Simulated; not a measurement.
# OCH3 on Cu(100), bridge start, 2x2 cell: work function, bands and core levels

Wanted: core-level shifts and unfolded surface bands for OCH3 on Cu(100), bridge start, 2x2 cell.

Program: an electronic-structure code. Level of theory: DFT, PBE, plane-wave PAW, scalar-relativistic; PAW set soft_1. Results are calculated unless marked as measured.

## 1. The structure

The cell holds 5 atoms: 5 Cu. Its edges and angles: a = 2.567 Å, b = 2.567 Å, c = 22.260 Å, α = 90.0°, β = 90.0°, γ = 90.0°. It derives from Cu. Vacuum lies along c.

## 2. The clean face

The clean face is the reference for what the added atoms change.

input.yaml reads:

```yaml
crystal:
  lattice:
    - [2.5667976157, 0.0, 0.0]
    - [0.0, 2.5667976157, 0.0]
    - [0.0, 0.0, 22.26]
  atoms:
    - { symbol: Cu, position: [0.0, 0.0, 0.663072776] }
    - { symbol: Cu, position: [0.5, 0.5, 0.581536388] }
    - { symbol: Cu, position: [0.0, 0.0, 0.5] }
    - { symbol: Cu, position: [0.5, 0.5, 0.418463612] }
    - { symbol: Cu, position: [0.0, 0.0, 0.336927224] }
kpoints:
  mp_grid: { grid: [16, 16, 1] }
scf:
  occupations: { method: fermi_dirac, width: 0.05 }
  n_extra_bands: 12
hamiltonian:
  xc: pbe
  pseudopotentials: { kind: paw, paw: { folder: soft_1 } }
output:
  forces: true
  write_potential: true
  volumetric_format: []
  dos:
    projected: true
    de: 0.05
    e_range: [-30, 12]
    method: { smearing: { sigma: 0.1, scheme: gaussian } }
efield:
  axis: 3
  dipole_correction: true
relax:
  f_tol: 0.03
  max_steps: 50
  constraints: [{ sites: [2, 3, 4] }]
```

Run with:

```bash
dft run input.yaml --threads 8 --pin off --max-ram 40960MiB --backend cuda --events-out ev --progress --plain --runs-dir out
```

Numbers of over 12 decimals in the logs are rounded to 6 here.

Output:

```text
The last accepted step is kept in <dir> (removed where the run ends without a failure and the disk answers)
scf.n_extra_bands = 12 over 48 filled bands (N_el = 95.0): the run solves 60 bands
Engine: dft, aarch64-unknown-linux-gnu
Pseudopotentials: kind: paw
Pseudopotential: Cu, paw, valence charge 19, recommended cutoff 420 eV (normal), soft_1/Cu.paw
Functional definition: PBE
  parameter kappa = 0.804
  parameter beta = 0.066725
  exchange = pbe_x(kappa = kappa, mu = beta*pi^2/3)
  correlation = pbe_c(beta = beta)
[...]
Crystal: 5 atoms, lattice volume = 146.659 Å³
Basis set: ecut = 420 eV, 2903 PW (Γ), exchange–correlation on 36×36×300 points (8 copies of the dense FFT grid, shifted against one another)
Bands: 60, of which v1, the nominal top of the filled ones, is band 48 counted from 1 (47 counted from 0)
Symmetry: 8 space group operations
k-points: 45 of 256
Non-local potential: Cu, projectors of the file, l = 0: 3, l = 1: 2, l = 2: 3, l = 3: 1
PAW form: soft (Blöchl's): semilocal exchange-correlation on the pseudo side does not see the compensation charge
PAW one-centre angular grid: Cu, 590 points (default); XC on 64 Gauss nodes
Initial density: superposition of atomic densities (neutral atoms: chi_scale 0, normalization atom)
Initial wavefunctions: pseudopotential atomic-orbital guess
[...]
Functional: x = pbe(κ = 0.804, μ = 0.219515), c = pbe(β = 0.066725)
SCF iter   1: F=—  HF=-33128.681896 eV  |F-HF|=—  |Δ(HF+E_count)|=         —  Δρ=1.59e-1  dr2=2.25e1  ethr=3.10e-3  p=0.000 e·Å  D=2.62e-13 V/Å  ΔV_dip=-0.00 eV  dr2_dipole=1.43e-7  V_vac-E_F(+/−)=4.34/4.34 eV  ⟨swp⟩=9.0  Hψ=12270  notcnv=0  defer=39
efield: sawtooth ramp at fractional position 0.9500 (placed from the atoms, in the widest stretch of the axis that holds none; the zero of the levels goes with the place), width 0.1000; the density the first Hamiltonian is built on has a dipole p = 0.000 e·Å; the dipole correction subtracts the counter field D = 2.62e-13 V/Å, which shifts the + side's vacuum level by -0.00 eV against the − side's; the planar-averaged density in the ramp window peaks in size at 6.3e-5 e/Å³
preconditioner: auto → LDOS  [metal: Δε(μ)=0.012 eV  Ē_g=8.593 eV  σ=0.050 eV  W_gap=0.06  n_scr=36 (ndim 8)  ℏωp=22.7 eV  f_vac=0.547  D(μ)=2.41/eV (n_scr^D=12)  β→1.0]
SCF iter   2: F=—  HF=-33153.137006 eV  |F-HF|=—  |Δ(HF+E_count)|=    2.45e1  Δρ=3.25e-1  dr2=8.67e1  ethr=3.10e-3  p=-0.000 e·Å  D=-3.02e-5 V/Å  ΔV_dip=0.00 eV  dr2_dipole=2.99e-7  V_vac-E_F(+/−)=2.96/2.96 eV  ⟨swp⟩=4.2  Hψ=9009  notcnv=0  defer=67  recentre
[...]
SCF iter   9: F=-33124.691362 eV  HF=-33124.691361 eV  |F-HF|=1.03e-6  |Δ(HF+E_count)|=   1.57e-5  Δρ=4.21e-5  dr2=2.55e-6  ethr=2.37e-8  p=-0.000 e·Å  D=-4.43e-6 V/Å  ΔV_dip=0.00 eV  dr2_dipole=5.09e-9  V_vac-E_F(+/−)=4.48/4.48 eV  ⟨swp⟩=17.9  Hψ=26626  notcnv=0
SCF 1 converged in 9 iterations: F = -33124.691362 eV  dr2 = 2.55e-6
  greatest PAW one-centre occupation: 1.000 electrons in one spin orbital (limit 2), on the Cu atom at site 4 (counted from 0), in its partial waves of l = 0
relax step   1: F+E_penalty+E_count = -33124.69136210 eV  Δ(F+E_penalty+E_count) = +0.000e0 eV  max|allowed force component| = 2.282e-1 eV/Å  Δτ_max = 0.0000 Å  (9 SCF iters, dr2 threshold 2.25e-5 eV, accepted)
[...]
iter 1 solved again at ethr=2.49e-6 eV; its pass at ethr=3.10e-3 eV (dr2=2.36e-3 eV) is discarded
SCF iter   1: F=—  HF=-33124.696346 eV  |F-HF|=—  |Δ(HF+E_count)|=         —  Δρ=1.66e-3  dr2=2.15e-3  ethr=2.49e-6  p=-0.000 e·Å  D=-4.42e-6 V/Å  ΔV_dip=0.00 eV  dr2_dipole=8.45e-5  V_vac-E_F(+/−)=4.48/4.48 eV  ⟨swp⟩=2.3  Hψ=8504  notcnv=0  defer=224
efield: sawtooth ramp at fractional position 0.9500 (handed on by an earlier solve), width 0.1000; the density the first Hamiltonian is built on has a dipole p = -0.000 e·Å; the dipole correction subtracts the counter field D = -4.42e-6 V/Å, which shifts the + side's vacuum level by +0.00 eV against the − side's; the planar-averaged density in the ramp window peaks in size at 7.1e-5 e/Å³
preconditioner: auto → LDOS  [metal: Δε(μ)=0.027 eV  Ē_g=9.345 eV  σ=0.050 eV  W_gap=0.13  n_scr=36 (ndim 8)  ℏωp=22.7 eV  f_vac=0.548  D(μ)=1.90/eV (n_scr^D=10)  β→1.0]
[...]
SCF 2 converged in 6 iterations: F = -33124.695852 eV  dr2 = 3.28e-7
relax step   2: F+E_penalty+E_count = -33124.69585192 eV  Δ(F+E_penalty+E_count) = -4.490e-3 eV  max|allowed force component| = 1.511e-1 eV/Å  Δτ_max = 0.0237 Å  (6 SCF iters, dr2 threshold 3.25e-6 eV, accepted)
[...]
SCF 3 converged in 6 iterations: F = -33124.698780 eV  dr2 = 6.08e-7
relax step   3: F+E_penalty+E_count = -33124.69878034 eV  Δ(F+E_penalty+E_count) = -2.928e-3 eV  max|allowed force component| = 1.080e-2 eV/Å  Δτ_max = 0.0372 Å  (6 SCF iters, dr2 threshold 1.43e-6 eV, accepted)
[...]
SCF 4 converged in 4 iterations: F = -33124.698781 eV  dr2 = 7.54e-8
relax step   4: F+E_penalty+E_count = -33124.69878061 eV  Δ(F+E_penalty+E_count) = -2.702e-7 eV  max|allowed force component| = 1.060e-2 eV/Å  Δτ_max = 0.0000 Å  (4 SCF iters, accepted)
[...]
SCF converged after 4 iterations
Free energy (F): -33124.698781 eV
Harris-Foulkes:  -33124.698781 eV  (|F-HF|=2.21e-8)
Internal energy: -33124.684043 eV  (E = F + TS)
E sigma→0 (E₀):  -33124.691412 eV
Entropy (-TS):   -0.014738 eV (-2.948 meV/atom)
Fermi energy:    3.971468 eV
Dipole field:    D = 0.000716 V/Å  (p = 0.000580 e·Å, saw-weighted, corrected)
Work function:   Φ+ = 4.4511 eV   Φ− = 4.4671 eV
Levels:          The Fermi level and band energies are counted from a zero that moves with the ramp; work functions are not
--- Per-component energies (eV) ---
  E_band       = -2994.693499
  E_kinetic    = 1305.838874
  E_local      = -188788.474449  (includes V_loc(G=0)·N_el)
  E_nonlocal   = 4460.022263
  E_hartree    = 92095.544853
  E_xc         = -341.398867
  E_vxc        = -440.527965  (∫ρ·V_xc dr)
  E_paw        = -9083.368646  (= ΣΔE_a)
  E_vpaw       = -3722.617767  (= ΣTr[D̂ρ^β])
  E_aug_tail   = 0.004833  (compensation charges beyond the density's cutoff)
  E_efield     = 0.000000  (sawtooth field / dipole correction)
  E_vefield    = 0.000769  (∫n·V_field dr)
  E_ewald      = 67227.147096
  E_smearing   = -0.014738  (= −TS)
  E_closure    = -0.000000  (closes the sum)
  Σ components = -33124.698781   (vs F -33124.698781, Δ=0.00e0)
--- Forces (eV/Å), atoms counted from 1 ---
  atom   1  Cu    -0.00000000     0.00000000     0.00898447
  atom   2  Cu     0.00000000     0.00000000    -0.01059798
  atom   3  Cu     0.00000000     0.00000000    -0.00026171
  atom   4  Cu     0.00000000     0.00000000    -0.22874281
  atom   5  Cu    -0.00000000     0.00000000     0.23070277
  max |Σ_I F_I| component: 8.47e-5 eV/Å
--- Band table (eV; the first three rows and the last of 45) ---
  k-point 0: bands = [... 44 lower, 2.3570, 2.4968, 2.5240, 2.5240, 2.5248, 3.8881, 5.1793, 8.1372, ... 8 higher]
  k-point 1: bands = [... 44 lower, 2.3988, 2.4563, 2.4809, 2.4958, 2.5470, 4.0600, 5.3773, 8.2247, ... 8 higher]
  k-point 2: bands = [... 44 lower, 2.3959, 2.4310, 2.4560, 2.5486, 2.7563, 4.4850, 5.8926, 8.4866, ... 8 higher]
  k-point 44: bands = [... 44 lower, 2.8981, 6.1131, 6.1131, 7.7709, 7.7709, 9.9859, 9.9859, 11.1352, ... 8 higher]
--- Relaxed structure (4 steps of the walk, 4 accepted, 0 SCFs on fresh bases) ---
  F+E_penalty+E_count = -33124.69878061 eV   max|allowed force component| = 1.060e-2 eV/Å
  atoms:
    - { symbol: Cu, position: [0, 0.0, 0.660337] }
    - { symbol: Cu, position: [0.500000, 0.500000, 0.581735] }
    - { symbol: Cu, position: [0.0, 0.0, 0.500000] }
    - { symbol: Cu, position: [0.500000, 0.500000, 0.418464] }
    - { symbol: Cu, position: [0.0, 0.0, 0.336927224] }
```

The job ended after 3.8 s (1 × NVIDIA GB200 with 8 threads of Arm Neoverse V2, shared host; peak memory 1.2 GiB).

Relaxation path:

| step | energy less that of the first step (eV) | largest force component (eV/Å) |
| --- | --- | --- |
| 1 | 0.0000 | 0.2282 |
| 2 | -0.0045 | 0.1511 |
| 3 | -0.0074 | 0.0108 |
| 4 | -0.0074 | 0.0106 |

Forces are held to the 8 operations that the run works with; a distortion that breaks them can't arise in this run.

The atoms that moved most (Å):

| atom | dx | dy | dz | length |
| --- | --- | --- | --- | --- |
| Cu1 | 0.000 | 0.000 | -0.061 | 0.061 |

Numbers from this step:

```yaml
free_energy: -33124.6988 eV
energy_at_zero_smearing: -33124.6914 eV
smearing_term_ts: 0.01474 eV
fermi_energy: 3.971 eV
symmetry_operations: 8
zero_of_energy: Fermi level
share_of_occupied_states_in_no_projected_shell: 0.0135 of the occupied states in the window
dos_at_the_fermi_level: 1.81 states/eV/cell
work_function_upper_face: 4.451 eV
work_function_lower_face: 4.468 eV
```

The planar mean, electrostatic potential oscillates, so the rows of the table below give means over windows of 1.78 Å about each position, cut where the curve ends. Its maxima inside the range that stand out by 2 % of the span (Å: eV): 8.5: -1.90, 10.2: -1.83, 12.0: -1.80, 13.8: -2.59. Its minima: 7.6: -16.2, 9.3: -16.7, 11.1: -16.6, 12.9: -16.7, 14.7: -16.5.

From the Fermi level. Table of planar mean, electrostatic potential by z; means over each step:

z (Å), planar mean, electrostatic potential (eV) and a bar from the least value:
```
     0.89        4.5 ##############################
     2.67        4.5 ##############################
     4.45        4.4 ##############################
     6.23        1.0 #######################
     8.01       -9.3 #
     9.79       -9.5 #
    11.57       -9.5 #
    13.35      -10.0 
    15.13       -7.5 #####
    16.91        4.2 #############################
    18.69        4.4 ##############################
    20.47        4.5 ##############################
```

Recipe: projected DOS times atomic cross section and asymmetry factor (unpolarised light, 60° from the beam), occupied states only, Fermi edge at 77 K, a Lorentzian width of 0.05 eV growing by 0.08 eV per eV of binding energy, and a resolution of 0.15 eV. Each atom is damped by exp[−depth/(λ cos θ)], θ = 30° from the normal, λ from the universal curve. Curves are cut 10 eV under the photon energy, above any shell that the free atom's threshold puts out of reach, or at the lower edge of the window: 10.7 eV at 21.2 eV, 10.7 eV at 150 eV, 10.7 eV at 250 eV, 10.7 eV at 1486.7 eV and 10.7 eV at 9251.7 eV. Matrix elements of the solid and inelastic losses aren't modelled, nor non-dipole terms, which matter above 3 keV.

How the area divides among the shells (%):

| shell | 21.2 eV | 150 eV | 250 eV | 1486.7 eV | 9251.7 eV |
| --- | --- | --- | --- | --- | --- |
| Cu 4s | 0.4 | 0.3 | 0.4 | 3.8 | 52.0 |
| Cu 3d | 99.5 | 99.7 | 99.6 | 96.1 | 47.6 |

Cross sections used, in Mb an electron:

| shell | 21.2 eV | 150 eV | 250 eV | 1486.7 eV | 9251.7 eV |
| --- | --- | --- | --- | --- | --- |
| Cu 4s | 0.027 | 0.011 | 0.0056 | 2.8e-4 | 5.4e-6 |
| Cu 3d | 0.80 | 0.44 | 0.17 | 8.0e-4 | 5.7e-7 |

At the Fermi level the DOS is 1.81 states/eV a cell.

## 3. Relaxing the atoms

System of this step: Cu20H3CO. The cell holds 25 atoms: 3 H, 1 C, 1 O and 20 Cu. Its edges and angles: a = 5.134 Å, b = 5.134 Å, c = 25.510 Å, α = 90.0°, β = 90.0°, γ = 90.0°. It derives from Cu. How the cell was made: adsorbate; added: OCH3; site: bridge; coverage 0.25 monolayer; cell: 2x2; on one face. Regions: ad, 5 atoms (3 H, 1 C and 1 O); L1, 4 atoms (4 Cu); L2, 4 atoms (4 Cu); L3, 4 atoms (4 Cu); rest, 8 atoms (8 Cu). Vacuum lies along c.

The cut or typed positions aren't at rest, and spectra shift with geometry, so the relaxation comes first. 12 atoms are held to stand for the bulk. A dipole correction cancels the field between unlike faces.

input.yaml reads:

```yaml
crystal:
  lattice:
    - [5.1335952314, 0.0, 0.0]
    - [0.0, 5.1335952314, 0.0]
    - [0.0, 0.0, 25.51]
  atoms:
    - { symbol: H, position: [0.452126549, 0.0, 0.705997648] }
    - { symbol: H, position: [0.15432158, 0.173367778, 0.705997648] }
    - { symbol: H, position: [0.154159711, 0.826632222, 0.705997648] }
    - { symbol: C, position: [0.252468276, 0.0, 0.691101529] }
    - { symbol: O, position: [0.250700809, 0.0, 0.635437083] }
    - { symbol: Cu, position: [0.0, 0.0, 0.578596629] }
    - { symbol: Cu, position: [0.5, 0.0, 0.578596629] }
    - { symbol: Cu, position: [0.0, 0.5, 0.578596629] }
    - { symbol: Cu, position: [0.5, 0.5, 0.578596629] }
    - { symbol: Cu, position: [0.25, 0.25, 0.50744806] }
    - { symbol: Cu, position: [0.75, 0.25, 0.50744806] }
    - { symbol: Cu, position: [0.25, 0.75, 0.50744806] }
    - { symbol: Cu, position: [0.75, 0.75, 0.50744806] }
    - { symbol: Cu, position: [0.0, 0.0, 0.43629949] }
    - { symbol: Cu, position: [0.5, 0.0, 0.43629949] }
    - { symbol: Cu, position: [0.0, 0.5, 0.43629949] }
    - { symbol: Cu, position: [0.5, 0.5, 0.43629949] }
    - { symbol: Cu, position: [0.25, 0.25, 0.365150921] }
    - { symbol: Cu, position: [0.75, 0.25, 0.365150921] }
    - { symbol: Cu, position: [0.25, 0.75, 0.365150921] }
    - { symbol: Cu, position: [0.75, 0.75, 0.365150921] }
    - { symbol: Cu, position: [0.0, 0.0, 0.294002352] }
    - { symbol: Cu, position: [0.5, 0.0, 0.294002352] }
    - { symbol: Cu, position: [0.0, 0.5, 0.294002352] }
    - { symbol: Cu, position: [0.5, 0.5, 0.294002352] }
kpoints:
  mp_grid: { grid: [6, 6, 1] }
scf:
  occupations: { method: fermi_dirac, width: 0.05 }
  n_extra_bands: 19
hamiltonian:
  xc: pbe
  pseudopotentials: { kind: paw, paw: { folder: soft_1 } }
output:
  forces: true
  write_potential: true
  volumetric_format: []
efield:
  axis: 3
  dipole_correction: true
relax:
  f_tol: 0.03
  max_steps: 45
  constraints: [{ sites: [13, 14, 15, 16, 17, 18, 19, 20, 21, 22, 23, 24] }]
```

Output:

```text
[...]
concurrent solve slots: 7 of 8 are kept, ahead of what memory takes: no pass of the eigensolver takes more rounds on 7
[...]
Crystal: 25 atoms, lattice volume = 672.285 Å³
Basis set: ecut = 420 eV, 13173 PW (Γ), exchange–correlation on 72×72×360 points (8 copies of the dense FFT grid, shifted against one another)
Bands: 216, of which v1, the nominal top of the filled ones, is band 197 counted from 1 (196 counted from 0)
Symmetry: 1 space group operations
[...]
k-points: 20 of 36 (time reversal used)
[...]
SCF iter   1: F=—  HF=-133384.528815 eV  |F-HF|=—  |Δ(HF+E_count)|=         —  Δρ=1.56e-1  dr2=1.06e2  ethr=3.10e-3  p=0.000 e·Å  D=8.36e-6 V/Å  ΔV_dip=-0.00 eV  dr2_dipole=4.60e-1  V_vac-E_F(+/−)=4.37/4.37 eV  ⟨swp⟩=6.4  Hψ=17371  notcnv=0  defer=29
[...]
SCF iter   2: F=—  HF=-133475.787355 eV  |F-HF|=—  |Δ(HF+E_count)|=    9.13e1  Δρ=2.98e-1  dr2=3.54e2  ethr=3.10e-3  p=0.362 e·Å  D=9.75e-2 V/Å  ΔV_dip=-2.49 eV  dr2_dipole=3.97e0  V_vac-E_F(+/−)=0.26/2.74 eV  ⟨swp⟩=4.0  Hψ=14305  notcnv=0  defer=145  recentre
[...]
SCF iter  10: F=-133364.549570 eV  HF=-133364.549524 eV  |F-HF|=4.62e-5  |Δ(HF+E_count)|=   6.40e-5  Δρ=4.94e-5  dr2=1.36e-5  ethr=5.73e-9  p=0.104 e·Å  D=2.80e-2 V/Å  ΔV_dip=-0.71 eV  dr2_dipole=1.32e-6  V_vac-E_F(+/−)=3.82/4.54 eV  ⟨swp⟩=11.6  Hψ=56367  notcnv=0
SCF 1 converged in 10 iterations: F = -133364.549570 eV  dr2 = 1.36e-5
[...]
relax step   1: F+E_penalty+E_count = -133364.54957014 eV  Δ(F+E_penalty+E_count) = +0.000e0 eV  max|allowed force component| = 5.889e-1 eV/Å  Δτ_max = 0.0000 Å  (10 SCF iters, dr2 threshold 2.25e-5 eV, accepted)
[...]
SCF 3 converged in 8 iterations: F = -133364.657884 eV  dr2 = 6.41e-6
[...]
relax step   4: F+E_penalty+E_count = -133364.65848549 eV  Δ(F+E_penalty+E_count) = -6.013e-4 eV  max|allowed force component| = 4.787e-2 eV/Å  Δτ_max = 0.0089 Å  (7 SCF iters, accepted)
[...]
SCF 6 converged in 7 iterations: F = -133364.659140 eV  dr2 = 5.36e-8
[...]
relax step   7: F+E_penalty+E_count = -133364.66111900 eV  Δ(F+E_penalty+E_count) = -1.979e-3 eV  max|allowed force component| = 4.943e-2 eV/Å  Δτ_max = 0.0433 Å  (8 SCF iters, accepted)
[...]
relax step  10: F+E_penalty+E_count = -133364.72201055 eV  Δ(F+E_penalty+E_count) = -2.871e-2 eV  max|allowed force component| = 2.533e-1 eV/Å  Δτ_max = 0.1983 Å  (7 SCF iters, dr2 threshold 2.54e-5 eV, accepted)
[...]
relax step  13: F+E_penalty+E_count = -133364.74534841 eV  Δ(F+E_penalty+E_count) = -6.890e-3 eV  max|allowed force component| = 1.129e-2 eV/Å  Δτ_max = 0.0966 Å  (9 SCF iters, accepted)
[...]
SCF 15 converged in 6 iterations: F = -133364.747264 eV  dr2 = 2.35e-7
[...]
relax step  16: F+E_penalty+E_count = -133364.74784394 eV  Δ(F+E_penalty+E_count) = -5.798e-4 eV  max|allowed force component| = 4.950e-3 eV/Å  Δτ_max = 0.0430 Å  (8 SCF iters, accepted)
[...]
--- Relaxed structure (16 steps of the walk, 16 accepted, 0 SCFs on fresh bases) ---
  F+E_penalty+E_count = -133364.74784394 eV   max|allowed force component| = 4.950e-3 eV/Å
  atoms:
    - { symbol: H, position: [0.426910, 0.010677, 0.707978] }
    - { symbol: H, position: [0.246049, 0.277125, 0.681252] }
    - { symbol: H, position: [0.078893, 1.003685, 0.708751] }
    - { symbol: C, position: [0.250543, 0.063094, 0.685712] }
    - { symbol: O, position: [0.250321, -0.067777, 0.636460] }
    - { symbol: Cu, position: [-0.00631202, 0.00209286, 0.580322] }
    - { symbol: Cu, position: [0.506526, 0.00237429, 0.580296] }
    - { symbol: Cu, position: [-0.00299419, 0.499631, 0.574417] }
    - { symbol: Cu, position: [0.502932, 0.499796, 0.574421] }
    - { symbol: Cu, position: [0.250011, 0.247966, 0.507496] }
    - { symbol: Cu, position: [0.750026, 0.242929, 0.508647] }
    - { symbol: Cu, position: [0.250005, 0.751278, 0.506801] }
    - { symbol: Cu, position: [0.750017, 0.755709, 0.508010] }
    - { symbol: Cu, position: [0.0, 0.0, 0.43629949] }
    - { symbol: Cu, position: [0.500000, 0.0, 0.43629949] }
    - { symbol: Cu, position: [0.0, 0.500000, 0.43629949] }
    - { symbol: Cu, position: [0.500000, 0.500000, 0.43629949] }
    - { symbol: Cu, position: [0.250000, 0.250000, 0.365150921] }
    - { symbol: Cu, position: [0.750000, 0.250000, 0.365150921] }
    - { symbol: Cu, position: [0.250000, 0.750000, 0.365150921] }
    - { symbol: Cu, position: [0.750000, 0.750000, 0.365150921] }
    - { symbol: Cu, position: [0.0, 0.0, 0.294002] }
    - { symbol: Cu, position: [0.500000, 0.0, 0.294002] }
    - { symbol: Cu, position: [0.0, 0.500000, 0.294002] }
    - { symbol: Cu, position: [0.500000, 0.500000, 0.294002] }
```

Wall time 23 s (1 × NVIDIA GB200 with 8 threads); peak memory 1.7 GiB; 95 s of CPU time.

This run has no spin polarisation although its electron count is odd.

The steps of the relaxation:

| step | energy less that of the first step (eV) | largest force component (eV/Å) |
| --- | --- | --- |
| 1 | 0.0000 | 0.5889 |
| 2 | -0.0646 | 0.3809 |
| 3 | -0.1083 | 0.0661 |
| 4 | -0.1089 | 0.0479 |
| 5 | -0.1091 | 0.0158 |
| 6 | -0.1096 | 0.0258 |
| 7 | -0.1115 | 0.0494 |
| 8 | -0.1309 | 0.2244 |
| 9 | -0.1437 | 0.1891 |
| 10 | -0.1724 | 0.2533 |
| 11 | -0.1886 | 0.0647 |
| 12 | -0.1889 | 0.1169 |
| 13 | -0.1958 | 0.0113 |
| 14 | -0.1965 | 0.1594 |
| 15 | -0.1977 | 0.0327 |
| 16 | -0.1983 | 0.0050 |

The atoms that moved most (Å):

| atom | dx | dy | dz | length |
| --- | --- | --- | --- | --- |
| H3 | -0.386 | 0.909 | 0.070 | 0.990 |
| H2 | 0.471 | 0.533 | -0.631 | 0.951 |
| C4 | -0.010 | 0.324 | -0.137 | 0.352 |
| O5 | -0.002 | -0.348 | 0.026 | 0.349 |
| H1 | -0.129 | 0.055 | 0.051 | 0.149 |
| Cu8 | -0.015 | -0.002 | -0.107 | 0.108 |
| Cu9 | 0.015 | -0.001 | -0.107 | 0.108 |
| Cu7 | 0.034 | 0.012 | 0.043 | 0.056 |

Numbers from this step:

- free energy: -133364.7478 eV
- energy at zero smearing: -133364.7207 eV
- smearing term TS: 0.05429 eV
- Fermi energy: 3.328 eV
- symmetry operations: 1
- work function, upper face: 4.038 eV
- work function, lower face: 4.540 eV

The relaxation ends 7.9 meV an atom lower, with a largest force component of 0.0050 eV/Å on the free atoms. Between step 2 and this run (25 atoms) the value for the work function, upper face moves from 4.45 eV to 4.04 eV (-9 %).

[end of part 1 of 3]

[Logs are printed without paths, hosts, clocks, repeated set-up lines and the standing remarks that a program may print on its own settings, such as how far it seeks lower states.]

[Hosts, paths, dates, database ids (printed as entryN), source tags and the programs' standing remarks are cut or masked in the printed files.]

[Maps of the electrostatic potential energy from the program leave out the sawtooth potential of an applied field or a dipole correction, so their vacuum need not be flat; work functions include it.]
